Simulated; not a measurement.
# 1T-MgBr2 monolayer in a perpendicular field, part 2 of 2

Aim: how the 1T-MgBr2 monolayer screens a field along its normal, and what the field does to its bands. A positive field points along +c.

Plane-wave DFT, PBE-D3(BJ), built-in PAW (set soft_1); PAW set soft_1.

So far, gap on the k-mesh (eV): step 2 (relaxation) 4.85.

**3. Atoms held, field 0**

A sawtooth potential applies the field, turning back in the middle of the vacuum. With the dipole correction the typed value is the field outside the slab. The induced dipole is small, so the SCF threshold is tight.

The cell differs from the one that the last finished run ended in (c 35.976 → 21.033 Å).

Contents of input.yaml:

```yaml
crystal:
  lattice:
    - [3.8236448235, 0.0, 0.0]
    - [-1.9118224118, 3.3113735522, 0.0]
    - [0.0, 0.0, 21.0331621572]
  atoms:
    - { symbol: Br, position: [0.6666666667, 0.3333333333, 0.4278957169] }
    - { symbol: Mg, position: [0.0, 0.0, 0.5] }
    - { symbol: Br, position: [0.3333333333, 0.6666666667, 0.5721042831] }
kpoints:
  mp_grid: { grid: [12, 12, 1] }
  band_path:
    path: [[0, 0, 0], [0.5, 0, 0], [0.33333333, 0.33333333, 0], [0, 0, 0]]
    npoints: 16
hamiltonian:
  xc: pbe
  dispersion: d3bj
  pseudopotentials: { kind: paw, paw: { folder: soft_1 } }
scf:
  occupations: { method: fermi_dirac, width: 0.02585 }
  convergence: { dr2_threshold: 1.0e-10 }
efield:
  axis: 3
  dipole_correction: true
  ramp_position: 0.97
  ramp_width: 0.06
  amplitude: 0
output:
  dos: { projected: true, e_range: [-6, 5] }
  write_potential: true
  write_density: true
  volumetric_format: npy
  elf: true
```

Run with:

```console
dft run input.yaml --threads 2 --pin off --max-ram 3072MiB --backend cpu --events-out ev --progress --plain --runs-dir out
```

Numbers of over 12 decimals in the logs are rounded to 6 here.

The program printed:

```text
[...]
Crystal: 3 atoms, lattice volume = 266.312 Å³
Basis set: ecut = 420 eV, 5195 PW (Γ)
Bands: 16, of which v1, the nominal top of the filled ones, is band 12 counted from 1 (11 counted from 0)
Symmetry: 6 space group operations
k-points: 19 of 144 (time reversal used)
[...]
SCF iter   1: F=—  HF=-7495.501042 eV  |F-HF|=—  |Δ(HF+E_count)|=         —  Δρ=1.29e-2  dr2=7.93e-1  ethr=3.10e-3  p=0.000 e·Å  D=3.11e-15 V/Å  ΔV_dip=-0.00 eV  dr2_dipole=2.05e-8  V_vac-E_F(+/−)=5.30/5.30 eV  ⟨swp⟩=10.1  Hψ=2125  notcnv=0
efield: sawtooth ramp at fractional position 0.9700 (set: `efield.ramp_position`, or a place that a band, a saddle search or an elastic batch's reference lends), width 0.0600; the density the first Hamiltonian is built on has a dipole p = 0.000 e·Å; the dipole correction subtracts the counter field D = 3.11e-15 V/Å, which shifts the + side's vacuum level by -0.00 eV against the − side's; the planar-averaged density in the ramp window peaks in size at 3.5e-6 e/Å³
[...]
SCF iter   2: F=—  HF=-7495.289831 eV  |F-HF|=—  |Δ(HF+E_count)|=   2.11e-1  Δρ=5.45e-3  dr2=8.21e-2  ethr=3.10e-3  p=0.000 e·Å  D=8.34e-5 V/Å  ΔV_dip=-0.00 eV  dr2_dipole=1.02e-7  V_vac-E_F(+/−)=5.09/5.09 eV  ⟨swp⟩=2.4  Hψ=636  notcnv=0
[...]
SCF iter  10: F=-7495.290921 eV  HF=-7495.290921 eV  |F-HF|=1.82e-12  |Δ(HF+E_count)|=  2.64e-10  Δρ=1.38e-7  dr2=2.58e-11  ethr=1.00e-12  p=-0.000 e·Å  D=-2.15e-7 V/Å  ΔV_dip=0.00 eV  dr2_dipole=2.01e-13  V_vac-E_F(+/−)=4.89/4.89 eV  ⟨swp⟩=2.7  Hψ=1190  notcnv=0
SCF 1 converged in 10 iterations: F = -7495.290921 eV  dr2 = 2.58e-11
[...]
NSCF: frozen V_eff on 49 k-points
efield: sawtooth ramp at fractional position 0.9700 (kept from the solve that this one continues, or follows in the run), width 0.0600; the density the first Hamiltonian is built on has a dipole p = -0.000 e·Å; the dipole correction subtracts the counter field D = -2.15e-7 V/Å, which shifts the + side's vacuum level by +0.00 eV against the − side's; the planar-averaged density in the ramp window peaks in size at 3.5e-6 e/Å³
WARN: The output density's exchange-correlation potential varies sharply where the density is thin. Do not read a vacuum level from v_tot or v_xc, or from such a field of the output density. On a cell that repeats whose density bears no net charge and no dipole along the vacuum's axis use v_es (v_loc + v_h of the components); under efield.dipole_correction with no amplitude use v_es + v_field, which holds any externa [...]
SCF converged after 10 iterations
Free energy (F): -7495.290921 eV
[...]
Internal energy: -7495.290921 eV  (E = F + TS)
E sigma→0 (E₀):  -7495.290921 eV
Fermi energy:    -1.923592 eV
Dipole field:    D = 0.000000 V/Å  (p = 0.000000 e·Å, saw-weighted, corrected)
Work function:   Φ+ = 4.8861 eV   Φ− = 4.8861 eV
Levels:          The Fermi level and band energies are counted from a zero that moves with the ramp; work functions are not
[...]
--- Band table (eV; the first three rows and the last of 19) ---
  k-point 0: bands = [... 8 lower, -4.6815, -4.6815, -4.3677, -4.3677, 0.4798, 1.6963, 2.6827, 2.7540]
  k-point 1: bands = [... 8 lower, -4.7543, -4.7505, -4.5872, -4.3893, 0.7521, 1.9767, 2.7617, 2.8325]
  k-point 2: bands = [... 8 lower, -5.0951, -4.9175, -4.7594, -4.4610, 1.3384, 2.4543, 2.9355, 3.0963]
  k-point 18: bands = [... 8 lower, -6.7173, -6.1188, -5.0339, -5.0339, 2.0096, 3.7233, 3.7233, 5.2138]
```

Elapsed: 6.7 s, on 2 threads of Arm Neoverse V2, shared host; peak memory 0.44 GiB; 13 s of CPU time.

Numbers from this step:

```yaml
gap_on_the_k_mesh: 4.848 eV
dipole_along_the_normal: 4.52e-7 e·Å
gap_along_the_path: 4.848 eV
smallest_direct_gap_along_the_path: 4.848 eV
ionisation_energy_upper_face: 7.330 eV
electron_affinity_upper_face: 2.483 eV
gap_the_smaller_of_path_and_mesh: 4.848 eV
```

Running mean over a fixed 2.8 Å (it still follows the layers) of the planar mean; the ramp of the sawtooth is left out. Table of electron's electrostatic potential energy less the Fermi level by z:

z (Å), electron's electrostatic potential energy less the Fermi level (eV) and a bar from the least value:
```
     2.92       4.89 ##############################
     3.36       4.89 ##############################
     3.80       4.89 ##############################
     4.09       4.89 ##############################
     4.53       4.89 ##############################
     4.97       4.89 ##############################
     5.40       4.88 ##############################
     5.84       4.87 ##############################
     6.13       4.84 ##############################
     6.57       4.71 ##############################
     7.01       4.14 ############################
     7.45       2.59 ########################
     7.89       0.55 ##################
     8.33      -1.10 ##############
     8.62      -1.97 ###########
     9.06      -3.78 ######
     9.49      -5.63 #
     9.93      -6.17 
    10.37      -6.01 
    10.66      -6.01 
    11.10      -6.17 
    11.54      -5.63 #
    11.98      -3.78 ######
    12.42      -1.97 ###########
    12.71      -1.10 ##############
    13.15       0.55 ##################
    13.58       2.59 ########################
    14.02       4.14 ############################
    14.46       4.71 ##############################
    14.90       4.84 ##############################
    15.19       4.87 ##############################
    15.63       4.88 ##############################
    16.07       4.89 ##############################
    16.51       4.89 ##############################
    16.94       4.89 ##############################
    17.24       4.89 ##############################
    17.67       4.89 ##############################
    18.11       4.89 ##############################
```

The density of states has structure finer than the step of the table below, so its rows give means over 0.5 eV, whole bins alone (the curve runs from -6 to 4.37 eV). Peaks (eV: height): -5.42: 5.24, -5.20: 10.9, -4.90: 4.58, -3.74: 5.89, -3.22: 8.08, -2.83: 16.3, 3.90: 5.16.

Density of states against energy, zero at the Fermi level of the run, which the smearing sets inside the gap; means over each step:

| energy (eV) | density of states (states/eV a cell) |
| --- | --- |
| -5.5 | 2.90 |
| -5.0 | 3.30 |
| -4.5 | 1.38 |
| -4.0 | 3.07 |
| -3.5 | 3.79 |
| -3.0 | 7.86 |
| -2.5 | 1.33 |
| -2.0 | 0 |
| -1.5 | 0 |
| -1.0 | 0 |
| -0.5 | 0 |
| 0.0 | 0 |
| 0.5 | 0 |
| 1.0 | 0 |
| 1.5 | 0 |
| 2.0 | 0 |
| 2.5 | 0.112 |
| 3.0 | 0.600 |
| 3.5 | 1.97 |
| 4.0 | 1.49 |

Projected DOS per atom over height of the atomic layer and energy from the Fermi level. Layers: Br Mg Br from below.

Ten even steps from '_' (0.00 states/eV) to '@' (3.89 states/eV), each cell a mean:
```
__..__
__--__
__..__
______
______
______
______
______
______
______
______
______
______
______
..__..
@@__@@
==__==
==__==
..__..
::__::
==..==
..__..
```
Columns: height of the atomic layer (Å) from 9 to 12.0; rows upwards: energy from the Fermi level (eV) from -5.96 to 4.3.

Electronic bands along the path, in eV, zero at the Fermi level of the run, which the smearing sets inside the gap:

| point | band 9 | band 10 | band 11 | band 12 | band 13 | band 14 | band 15 | band 16 |
| --- | --- | --- | --- | --- | --- | --- | --- | --- |
| Γ | -2.76 | -2.76 | -2.44 | -2.44 | 2.40 | 3.62 | 4.61 | 4.68 |
| halfway | -3.62 | -3.19 | -2.85 | -2.65 | 3.67 | 4.31 | 5.05 | 5.50 |
| M | -3.66 | -3.53 | -3.06 | -2.87 | 3.02 | 4.35 | 4.86 | 6.14 |
| halfway | -4.15 | -3.77 | -3.17 | -3.00 | 3.60 | 5.11 | 5.44 | 6.31 |
| K | -4.79 | -4.20 | -3.11 | -3.11 | 3.93 | 5.65 | 5.65 | 7.14 |
| halfway | -3.97 | -3.19 | -3.06 | -2.78 | 4.02 | 4.90 | 4.94 | 5.91 |
| Γ | -2.76 | -2.76 | -2.44 | -2.44 | 2.40 | 3.62 | 4.61 | 4.68 |

The electronic bands as a text plot (rows in eV, shown from -5.8 to 4.7 only):

```
    4.5 |+++   ++++++++++++++++++                        +++ ++++
    4.0 |   +++                      ++++++++++++++++++     +++
    3.6 |+++    ++++++++          +++                  +++     ++
    3.2 |    +++        ++++++++++                        ++
    2.7 |  ++                                               +++
    2.3 |++                                                    ++
    1.8 |
    1.4 |
    1.0 |
    0.5 |
    0.1 |
   -0.3 |
   -0.8 |
   -1.2 |
   -1.6 |
   -2.1 |
   -2.5 |************                                  **********
   -2.9 |********************************************************
   -3.4 |   *** ***************    ****   ************   ****
   -3.8 |      **  ********************     ****    ******
   -4.3 |        ***              ***  *****   ********
   -4.7 |           ****             ***************
   -5.1 |*************  **************  **       ****************
   -5.6 |             ******************  *******
         Γ                   M           K                      Γ
```

ELF in the ca plane at fractional y = 0.000, with atoms of Mg within 0.2 Å of it. It is the smooth field of the valence electrons, not physical close to the nuclei.

Values, 6 rows by 16 columns, each cell a mean:
```
0.00 0.00 0.00 0.00 0.00 0.00 0.04 0.11 0.18 0.18 0.11 0.03 0.00 0.00 0.00 0.00
0.00 0.00 0.00 0.00 0.00 0.04 0.31 0.56 0.23 0.24 0.56 0.30 0.04 0.00 0.00 0.00
0.00 0.00 0.00 0.00 0.00 0.13 0.59 0.78 0.40 0.41 0.78 0.58 0.12 0.00 0.00 0.00
0.00 0.00 0.00 0.00 0.00 0.10 0.54 0.75 0.38 0.40 0.75 0.53 0.10 0.00 0.00 0.00
0.00 0.00 0.00 0.00 0.00 0.02 0.19 0.41 0.17 0.17 0.41 0.18 0.02 0.00 0.00 0.00
0.00 0.00 0.00 0.00 0.00 0.00 0.02 0.06 0.20 0.19 0.06 0.02 0.00 0.00 0.00 0.00
```
Columns run along c (16.0 Å, from fractional 0.08 to 0.84 of the cell), rows up along a (3.8 Å). Atoms in or near the plane, at fractional coordinates: Mg at (0.50, 0.00).

Electrostatic potential energy in the ca plane at fractional y = 0.000, with atoms of Mg within 0.2 Å of it. With pseudopotentials it is smooth inside the atoms' cores, unlike the true potential.

Ten even steps from '0' (-18 eV) to '9' (3 eV), each cell a mean:
```
99999999999999999999862000057899999999999999
99999999999999999999875100368999999999999999
99999999999999999998877655678899999999999999
99999999999999999988777777877789999999999999
99999999999999999987678888876689999999999999
99999999999999999987678888876789999999999999
99999999999999999998877767777889999999999999
99999999999999999999876423578899999999999999
99999999999999999999873000158999999999999999
99999999999999999999861000047899999999999999
```
Columns run along c (16.0 Å, from fractional 0.08 to 0.84 of the cell; values clipped at the 3rd and 97th percentile), rows up along a (3.8 Å). Atoms in or near the plane, at fractional coordinates: Mg at (0.50, 0.00).

Valence density in the ca plane at fractional y = 0.000, with atoms of Mg within 0.2 Å of it. It is the smooth field of the valence electrons, not physical close to the nuclei.

Ten steps, logarithmic in the rise over the least value, from '0' (0 e/Å³) to '9' (24 e/Å³), each cell a mean:
```
00000000000000000000001697300000000000000000
00000000000000000000000132100000000000000000
00000000000000000000111000011100000000000000
00000000000000000001111000111110000000000000
00000000000000000011211000112110000000000000
00000000000000000011111000111110000000000000
00000000000000000001111000111100000000000000
00000000000000000000000011000000000000000000
00000000000000000000001465100000000000000000
00000000000000000000002798400000000000000000
```
Columns run along c (16.0 Å, from fractional 0.08 to 0.84 of the cell), rows up along a (3.8 Å). Atoms in or near the plane, at fractional coordinates: Mg at (0.50, 0.00).

The gap is 4.85 eV, with the valence edge 7.33 eV and the conduction edge 2.48 eV under the upper vacuum level.

**4. Atoms held, field 0.1 V/Å**

input.yaml, as its differences from that of step 3:

```diff
@@ -24,7 +24,6 @@
   dipole_correction: true
-  ramp_position: 0.97
-  ramp_width: 0.06
-  amplitude: 0
+  ramp_position: 0.9477
+  ramp_width: 0.1046
+  amplitude: 0.1
 output:
-  dos: { projected: true, e_range: [-6, 5] }
   write_potential: true
@@ -32,2 +31 @@
   volumetric_format: npy
-  elf: true
```

The program printed:

```text
[...]
Crystal: 3 atoms, lattice volume = 266.312 Å³
Basis set: ecut = 420 eV, 5195 PW (Γ)
Bands: 16, of which v1, the nominal top of the filled ones, is band 12 counted from 1 (11 counted from 0)
Symmetry: 6 space group operations
k-points: 19 of 144 (time reversal used)
[...]
--- Band table (eV; the first three rows and the last of 19) ---
  k-point 0: bands = [... 8 lower, -4.6849, -4.6849, -4.3650, -4.3650, 0.4761, 1.6950, 2.4199, 2.9564]
  k-point 1: bands = [... 8 lower, -4.7560, -4.7535, -4.5846, -4.3870, 0.7478, 1.9726, 2.5137, 3.0256]
  k-point 2: bands = [... 8 lower, -5.0935, -4.9200, -4.7594, -4.4592, 1.3328, 2.4270, 2.7988, 3.2066]
  k-point 18: bands = [... 8 lower, -6.7033, -6.1184, -5.0514, -5.0163, 2.0089, 3.7117, 3.7316, 5.2003]
[key lines of the parts left out:]
SCF converged after 11 iterations
Free energy (F): -7495.292461 eV
Fermi energy:    -1.924245 eV
Dipole field:    D = 0.020930 V/Å  (p = 0.030804 e·Å, saw-weighted, corrected)
```

Run time: 7.2 s. Hardware: 2 threads; peak memory 0.4 GiB.

The dipole is 0.0308 e·Å, and the gap 4.841 eV.

**5. Atoms held, field -0.1 V/Å**

input.yaml, as its differences from that of step 4:

```diff
@@ -26,3 +26,3 @@
   ramp_width: 0.1046
-  amplitude: 0.1
+  amplitude: -0.1
 output:
```

The program printed:

```text
[...]
Crystal: 3 atoms, lattice volume = 266.312 Å³
Basis set: ecut = 420 eV, 5195 PW (Γ)
Bands: 16, of which v1, the nominal top of the filled ones, is band 12 counted from 1 (11 counted from 0)
Symmetry: 6 space group operations
k-points: 19 of 144 (time reversal used)
[...]
--- Band table (eV; the first three rows and the last of 19) ---
  k-point 0: bands = [... 8 lower, -4.6849, -4.6849, -4.3650, -4.3650, 0.4761, 1.6950, 2.4199, 2.9564]
  k-point 1: bands = [... 8 lower, -4.7560, -4.7535, -4.5846, -4.3870, 0.7478, 1.9726, 2.5137, 3.0256]
  k-point 2: bands = [... 8 lower, -5.0935, -4.9200, -4.7594, -4.4592, 1.3328, 2.4270, 2.7988, 3.2066]
  k-point 18: bands = [... 8 lower, -6.7033, -6.1184, -5.0514, -5.0163, 2.0089, 3.7117, 3.7316, 5.2003]
[key lines of the parts left out:]
SCF converged after 11 iterations
Free energy (F): -7495.292461 eV
Fermi energy:    -1.924245 eV
Dipole field:    D = -0.020930 V/Å  (p = -0.030804 e·Å, saw-weighted, corrected)
```

Elapsed: 6.8 s, on 2 threads; peak memory 0.4 GiB.

The dipole is -0.0308 e·Å, and the gap 4.841 eV.

**6. Response, atoms held**

This step: plane-wave DFT, PBE-D3(BJ), built-in PAW (set soft_1); response to a field along the normal, atoms held; PAW set soft_1.

The dipoles give the slope, and the difference of two potentials shows where the field is screened.

Numbers from this step:

- equivalent conductor thickness p/(ε₀AE): 4.402 Å
- distance between the outer atoms: 3.033 Å

Table of dipole of the cell by applied field:

| applied field (V/Å) | dipole of the cell (e·Å) |
| --- | --- |
| -0.1000 | -0.0308 |
| 0.0000 | 4.5e-7 |
| 0.1000 | 0.0308 |

Local field over the applied field, running mean. From the potentials at -0.1 and 0.1 V/Å; running mean over 2.5 Å. The local field over applied field by z:

| z (Å) | local field over applied field |
| --- | --- |
| 4.09 | 1.000 |
| 4.38 | 1.000 |
| 4.82 | 0.999 |
| 5.11 | 0.997 |
| 5.55 | 0.992 |
| 5.84 | 0.984 |
| 6.13 | 0.969 |
| 6.57 | 0.923 |
| 6.86 | 0.869 |
| 7.16 | 0.793 |
| 7.60 | 0.655 |
| 7.89 | 0.555 |
| 8.33 | 0.409 |
| 8.62 | 0.325 |
| 8.91 | 0.266 |
| 9.35 | 0.227 |
| 9.64 | 0.227 |
| 9.93 | 0.232 |
| 10.37 | 0.232 |
| 10.66 | 0.232 |
| 11.10 | 0.232 |
| 11.39 | 0.227 |
| 11.69 | 0.227 |
| 12.12 | 0.266 |
| 12.42 | 0.325 |
| 12.71 | 0.409 |
| 13.15 | 0.555 |
| 13.44 | 0.655 |
| 13.88 | 0.793 |
| 14.17 | 0.869 |
| 14.46 | 0.923 |
| 14.90 | 0.969 |
| 15.19 | 0.984 |
| 15.48 | 0.992 |
| 15.92 | 0.997 |
| 16.21 | 0.999 |
| 16.65 | 1.000 |
| 16.94 | 1.000 |

Electrons, planar mean, per unit field. The induced electron density by z:

z (Å), induced electron density (e/Å³ per V/Å) and a bar from the least value:
```
     4.09    0.00000 ###############
     4.53    0.00000 ###############
     4.97    0.00001 ###############
     5.40    0.00002 ###############
     5.84    0.00007 ###############
     6.28    0.00019 ################
     6.72    0.00050 #################
     7.16    0.00122 ####################
     7.60    0.00256 #########################
     8.03    0.00367 ##############################
     8.47    0.00224 ########################
     8.91    0.00076 ##################
     9.35   -0.00001 ###############
     9.79   -0.00205 #######
    10.22   -0.00151 #########
    10.81    0.00151 #####################
    11.25    0.00205 #######################
    11.69    0.00001 ###############
    12.12   -0.00076 ############
    12.56   -0.00224 ######
    13.00   -0.00367 
    13.44   -0.00256 #####
    13.88   -0.00122 ##########
    14.31   -0.00050 #############
    14.75   -0.00019 ##############
    15.19   -0.00007 ###############
    15.63   -0.00002 ###############
    16.07   -0.00001 ###############
    16.51    0.00000 ###############
    16.94    0.00000 ###############
```

The smaller of the gaps on the path and on the k-mesh, counted as 0 under 0.03 eV; in a wide-gap layer a fall can come from a state in the tilted vacuum. The gap stays at 4.84 eV for applied field from -0.1 to 0.1 V/Å.

By hand: between -0.1 and 0.1 V/Å the dipole changes by 0.06161 e·Å, a slope of 0.3080 e·Å²/V. A perfect conductor of thickness t has p = ε₀AEt, so t = 180.95 × 0.3080 / 12.662 = 4.40 Å (e/ε₀ = 180.95 V·Å, A in Å²).

The induced dipole is that of a conductor 4.40 Å thick.

**7. Results**

```
gap without field                          : 4.85 eV
ionisation energy, upper face              : 7.33 eV
electron affinity, upper face              : 2.48 eV
equivalent conductor thickness, atoms held : 4.40 Å
```

**Reading.** The induced dipole equals that of a perfect conductor 4.40 Å thick, while the outer atoms lie 3.03 Å apart; an out-of-plane ε follows only once a thickness t is chosen, by 1 − 1/ε = 4.40 Å / t. The gap stays within 0.01 eV of 4.85 eV over the fields run, up to 0.1 V/Å in size. Semilocal functionals give gaps that are too small, and excitons are not included. Spin-orbit coupling is left out.

[Logs are printed without paths, hosts, clocks, repeated set-up lines and the standing remarks that a program may print on its own settings, such as how far it seeks lower states.]

[Hosts, paths, dates, database ids (printed as entryN), source tags and the programs' standing remarks are cut or masked in the printed files.]

[Maps of the electrostatic potential energy from the program leave out the sawtooth potential of an applied field or a dipole correction, so their vacuum need not be flat; planar profiles and work functions include it.]
